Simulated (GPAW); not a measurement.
## Screening of a field by honeycomb SnS monolayer

How does honeycomb SnS monolayer screen a perpendicular field?

Main program and level: GPAW 26.7.0; GPAW, PAW setups; layer in a repeated cell with vacuum, relaxation of atoms and in-plane cell, in the first sound run; inputs show where later runs differ.

**1. The starting structure**

The cell holds 2 atoms: 1 S and 1 Sn. Its edges and angles: a = 3.750 Å, b = 3.750 Å, c = 19.460 Å, α = 90.0°, β = 90.0°, γ = 120.0°. Vacuum lies along c.

**2. Relaxing the atoms**

Forces are removed first; all later runs use this geometry.

File run.py:

```python
import json
import numpy as np
from ase import Atoms
from ase.filters import FrechetCellFilter
from ase.optimize import BFGS
from gpaw import GPAW, PW

slab = Atoms(
    ['S', 'Sn'],
    positions=[
        [1.87500, 1.08253, 9.00000],
        [-0.00000, 2.16506, 10.46000]],
    cell=[[3.75, 0.0, 0.0], [-1.875, 3.2476, 0.0], [0.0, 0.0, 19.46]],
    pbc=[True, True, True])

slab.calc = GPAW(mode=PW(600), xc='PBE', kpts={'size': (9, 9, 1), 'gamma': True},
                 occupations={'name': 'fermi-dirac', 'width': 0.05}, nbands='200%',
                 convergence={'density': 1e-05}, maxiter=200,
                 symmetry={'tolerance': 1e-3}, txt='slab.txt')
result = {}
# The in-plane cell is free; stress needs a cell that repeats along all three vectors
path = []
opt = BFGS(FrechetCellFilter(slab, mask=[1, 1, 0, 0, 0, 1]), maxstep=0.2)
opt.attach(lambda: path.append((slab.get_potential_energy(), slab.positions.tolist(), slab.get_forces().tolist())))
result['relaxed'] = bool(opt.run(fmax=0.02, steps=45))
result['path'] = path
result['cell'] = slab.cell.tolist()
print('in-plane lattice', slab.cell.cellpar().round(4)[[0, 1, 5]])
energy = slab.get_potential_energy()
fermi = slab.calc.get_fermi_level()
v = slab.calc.get_electrostatic_potential().mean((0, 1)) - fermi
n = slab.calc.get_pseudo_density().mean((0, 1))
L = slab.cell[2, 2]
z = np.arange(len(v)) * L / len(v)
low, high = slab.positions[:, 2].min(), slab.positions[:, 2].max()
below, above = np.interp([low - 6.8, high + 6.8], z, v)
slopes = [np.interp(x, z, np.gradient(v, z)) for x in (low - 6.8, high + 6.8)]
eps = np.array([[slab.calc.get_eigenvalues(k, s) for k in range(len(slab.calc.get_ibz_k_points()))]
                for s in range(slab.calc.get_number_of_spins())]) - fermi
top, bottom = eps[eps < 0].max(), eps[eps > 0].min()
dipole = slab.get_dipole_moment()[2]
print(f'energy {energy:.4f} eV, Fermi level {fermi:.4f} eV, dipole {dipole:.5f} e A')
print(f'potential 6.8 A off the faces, from the Fermi level: lower {below:.4f} eV, upper {above:.4f} eV')
print(f'slope of the potential there: lower {slopes[0]:.5f}, upper {slopes[1]:.5f} eV/A')
print(f'nearest levels on the mesh: {top:.4f} and {bottom:.4f} eV')
print('magnetic moment', round(slab.get_magnetic_moment(), 3))
result.update(energy=energy, fermi=fermi, dipole=dipole, below=below, above=above, slopes=slopes, edges=[top, bottom],
              z=z.tolist(), v=v.tolist(), n=n.tolist(), positions=slab.positions.tolist(),
              forces=slab.get_forces(apply_constraint=False).tolist(), moments=slab.get_magnetic_moments().tolist())
json.dump(result, open('result.json', 'w'))
```

Run with:

```bash
$ OMP_NUM_THREADS=1 OPENBLAS_NUM_THREADS=1 python run.py
```

Log:

```text
Step          Energy          fmax
BFGS:    0       -8.821681        0.006032
in-plane lattice [  3.75   3.75 120.  ]
energy -8.8217 eV, Fermi level -2.6568 eV, dipole 0.09522 e A
potential 6.8 A off the faces, from the Fermi level: lower 5.0799 eV, upper 4.7599 eV
slope of the potential there: lower 0.07274, upper 0.07272 eV/A
nearest levels on the mesh: -1.1575 and 1.1715 eV
magnetic moment 0.0
```

Run time: 25 s. Hardware: 1 thread of Intel Xeon Platinum 8488C (Sapphire Rapids), shared host; peak memory 0.26 GiB.

Numbers from this step:

```yaml
dipole_along_the_normal: 0.09522 e·Å
levels_nearest_the_fermi_level_on_the_mesh: -1.158, 1.171 eV from the Fermi level
```

The electrostatic potential energy of an electron (without an applied field's), less the Fermi level, planar mean by z:

```
z (Å)  electrostatic potential energy of an electron (without an applied field's), less the Fermi level, planar mean (eV)
  0.0                                                                                                                4.92
  0.5                                                                                                                4.96
  1.0                                                                                                                4.99
  1.5                                                                                                                5.03
  2.0                                                                                                                5.07
  2.5                                                                                                                5.10
  3.0                                                                                                                5.14
  3.5                                                                                                                5.17
  4.0                                                                                                                5.21
  4.5                                                                                                                5.25
  5.0                                                                                                                5.28
  5.5                                                                                                                5.32
  6.0                                                                                                                5.35
  6.5                                                                                                                5.37
  7.0                                                                                                                5.35
  7.5                                                                                                                5.10
  8.0                                                                                                                3.80
  8.5                                                                                                               -1.98
  9.0                                                                                                               -12.9
  9.5                                                                                                               -6.04
 10.0                                                                                                               -9.16
 10.5                                                                                                               -15.7
 11.0                                                                                                               -6.28
 11.5                                                                                                                1.00
 12.0                                                                                                                3.42
 12.5                                                                                                                4.15
 13.0                                                                                                                4.38
 13.5                                                                                                                4.47
 14.0                                                                                                                4.52
 14.5                                                                                                                4.56
 15.0                                                                                                                4.60
 15.5                                                                                                                4.63
 16.0                                                                                                                4.67
 16.5                                                                                                                4.70
 17.0                                                                                                                4.74
 17.5                                                                                                                4.78
 18.0                                                                                                                4.81
 18.5                                                                                                                4.85
 19.0                                                                                                                4.89
```

Table of pseudo valence density, planar mean by z:

z (Å), pseudo valence density, planar mean (e/Å³) and a bar:
```
        5       0.00 
        6       0.00 
        7       0.00 
        8       0.09 #####
        9       0.30 ################
       10       0.56 ##############################
       11       0.37 ####################
       12       0.03 ##
       13       0.00 
       14       0.00 
       15       0.00
```

The starting forces already met the threshold, so no step was taken. The largest force left on a free atom is 0.0060 eV/Å.

**3. Plane waves, PBE**

With the geometry fixed, the planar mean of the potential gives the vacuum level on each side.

This step: GPAW, PAW setups; slab in vacuum (GPAW 26.7.0).

run.py, as its differences from that of step 2:

```diff
@@ -3,4 +3,2 @@
 from ase import Atoms
-from ase.filters import FrechetCellFilter
-from ase.optimize import BFGS
 from gpaw import GPAW, PW
@@ -11,19 +9,12 @@
         [1.87500, 1.08253, 9.00000],
-        [-0.00000, 2.16506, 10.46000]],
+        [0.00000, 2.16506, 10.46000]],
     cell=[[3.75, 0.0, 0.0], [-1.875, 3.2476, 0.0], [0.0, 0.0, 19.46]],
-    pbc=[True, True, True])
+    pbc=[True, True, False])
 
-slab.calc = GPAW(mode=PW(600), xc='PBE', kpts={'size': (9, 9, 1), 'gamma': True},
+slab.calc = GPAW(mode=PW(400), xc='PBE', kpts={'size': (9, 9, 1), 'gamma': True},
                  occupations={'name': 'fermi-dirac', 'width': 0.05}, nbands='200%',
                  convergence={'density': 1e-05}, maxiter=200,
+                 poissonsolver={'dipolelayer': 'xy'},
                  symmetry={'tolerance': 1e-3}, txt='slab.txt')
 result = {}
-# The in-plane cell is free; stress needs a cell that repeats along all three vectors
-path = []
-opt = BFGS(FrechetCellFilter(slab, mask=[1, 1, 0, 0, 0, 1]), maxstep=0.2)
-opt.attach(lambda: path.append((slab.get_potential_energy(), slab.positions.tolist(), slab.get_forces().tolist())))
-result['relaxed'] = bool(opt.run(fmax=0.02, steps=45))
-result['path'] = path
-result['cell'] = slab.cell.tolist()
-print('in-plane lattice', slab.cell.cellpar().round(4)[[0, 1, 5]])
 energy = slab.get_potential_energy()
```

Log:

```text
energy -8.6840 eV, Fermi level -2.6632 eV, dipole 0.07612 e A
potential 6.8 A off the faces, from the Fermi level: lower 5.4967 eV, upper 4.3651 eV
slope of the potential there: lower -0.00003, upper 0.00003 eV/A
nearest levels on the mesh: -1.1699 and 1.1610 eV
magnetic moment 0.0
```

Wall time 13 s (1 thread); peak memory 0.19 GiB.

Numbers from this step:

* dipole along the normal: 0.07612 e·Å
* levels nearest the Fermi level on the mesh: -1.170, 1.161 eV from the Fermi level
* upper work function: 4.365 eV
* lower work function: 5.497 eV
* upper ionisation energy: 5.535 eV

Electrostatic potential energy of an electron (without an applied field's), less the Fermi level, planar mean against z:

```
z (Å)  electrostatic potential energy of an electron (without an applied field's), less the Fermi level, planar mean (eV)
    0                                                                                                                4.93
    1                                                                                                                5.50
    2                                                                                                                5.50
    3                                                                                                                5.50
    4                                                                                                                5.50
    5                                                                                                                5.50
    6                                                                                                                5.49
    7                                                                                                                5.42
    8                                                                                                                3.82
    9                                                                                                               -12.9
   10                                                                                                               -9.20
   11                                                                                                               -6.30
   12                                                                                                                3.38
   13                                                                                                                4.29
   14                                                                                                                4.36
   15                                                                                                                4.36
   16                                                                                                                4.36
   17                                                                                                                4.37
   18                                                                                                                4.37
   19                                                                                                                4.37
```

Table of pseudo valence density, planar mean by z:

```
z (Å)  pseudo valence density, planar mean (e/Å³)
 0.00                                           0
 0.43                                           0
 1.08                                           0
 1.51                                           0
 2.16                                           0
 2.59                                           0
 3.03                                           0
 3.68                                           0
 4.11                                           0
 4.76                                      4.9e-6
 5.19                                      1.7e-5
 5.62                                      6.0e-5
 6.27                                      4.2e-4
 6.70                                     0.00157
 7.35                                      0.0119
 7.78                                      0.0460
 8.22                                       0.155
 8.87                                       0.299
 9.30                                       0.375
 9.95                                       0.485
10.38                                        1.15
11.03                                       0.333
11.46                                       0.115
11.89                                      0.0430
12.54                                     0.00890
12.97                                     0.00298
13.62                                      5.7e-4
14.05                                      1.9e-4
14.49                                      6.2e-5
15.14                                      1.1e-5
15.57                                      3.6e-6
16.22                                           0
16.65                                           0
17.08                                           0
17.73                                           0
18.16                                           0
18.81                                           0
19.24                                           0
```

The layer is gapped, so the Fermi level lies somewhere inside the gap, set by smearing and numerics, and these work functions are no property of the material; the band edges below the vacuum level are. The potential is flat to 3.3e-5 eV/Å where it is read, so the vacuum is wide enough.

**4. Field on**

A uniform field along the normal polarises the slab; the atoms stay fixed, so this is the electronic response alone.

run.py, as its differences from that of step 3:

```diff
@@ -4,2 +4,3 @@
 from gpaw import GPAW, PW
+from gpaw.external import ConstantElectricField
 
@@ -17,2 +18,3 @@
                  poissonsolver={'dipolelayer': 'xy'},
+                 external=ConstantElectricField(-0.2, [0, 0, 1]),
                  symmetry={'tolerance': 1e-3}, txt='slab.txt')
```

Log:

```text
energy -8.6741 eV, Fermi level -2.7696 eV, dipole 0.02254 e A
potential 6.8 A off the faces, from the Fermi level: lower 5.2177 eV, upper 4.8829 eV
slope of the potential there: lower -0.00004, upper 0.00005 eV/A
nearest levels on the mesh: -1.1171 and 1.2140 eV
magnetic moment 0.0
```

Wall time 39 s (1 thread); peak memory 0.26 GiB.

Numbers from this step:

| Item | Value |
| --- | --- |
| dipole along the normal | 0.02254 e·Å |
| levels nearest the Fermi level on the mesh | -1.117, 1.214 eV from the Fermi level |
| potential below the slab, the applied field's own ramp left out | 5.218 eV from the Fermi level |
| potential above the slab, the applied field's own ramp left out | 4.883 eV from the Fermi level |

Table of electrostatic potential energy of an electron (without an applied field's), less the Fermi level, planar mean by z:

z (Å), electrostatic potential energy of an electron (without an applied field's), less the Fermi level, planar mean (eV) and a bar from the least value:
```
      0.0        5.1 ##############################
      0.5        5.2 ##############################
      1.0        5.2 ##############################
      1.5        5.2 ##############################
      2.0        5.2 ##############################
      2.5        5.2 ##############################
      3.0        5.2 ##############################
      3.5        5.2 ##############################
      4.0        5.2 ##############################
      4.5        5.2 ##############################
      5.0        5.2 ##############################
      5.5        5.2 ##############################
      6.0        5.2 ##############################
      6.5        5.2 ##############################
      7.0        5.1 ##############################
      7.5        4.9 ##############################
      8.0        3.6 ############################
      8.5       -2.2 ###################
      9.0      -12.9 ####
      9.5       -6.0 ##############
     10.0       -9.1 #########
     10.5      -15.4 
     11.0       -6.0 ##############
     11.5        1.4 ########################
     12.0        3.8 ############################
     12.5        4.6 #############################
     13.0        4.8 #############################
     13.5        4.9 #############################
     14.0        4.9 ##############################
     14.5        4.9 ##############################
     15.0        4.9 ##############################
     15.5        4.9 ##############################
     16.0        4.9 ##############################
     16.5        4.9 ##############################
     17.0        4.9 ##############################
     17.5        4.9 ##############################
     18.0        4.9 ##############################
     18.5        4.9 ##############################
     19.0        4.9 ##############################
```

The dipole is now 0.0225 e Å, against 0.076 in the run without a field.

(Continued in part 2 of 3.)

[Logs are printed without paths, hosts, clocks, repeated set-up lines and the standing remarks that a program may print on its own settings, such as how far it seeks lower states.]

[Hosts, paths, dates, database ids (printed as entryN), source tags and the programs' standing remarks are cut or masked in the printed files.]
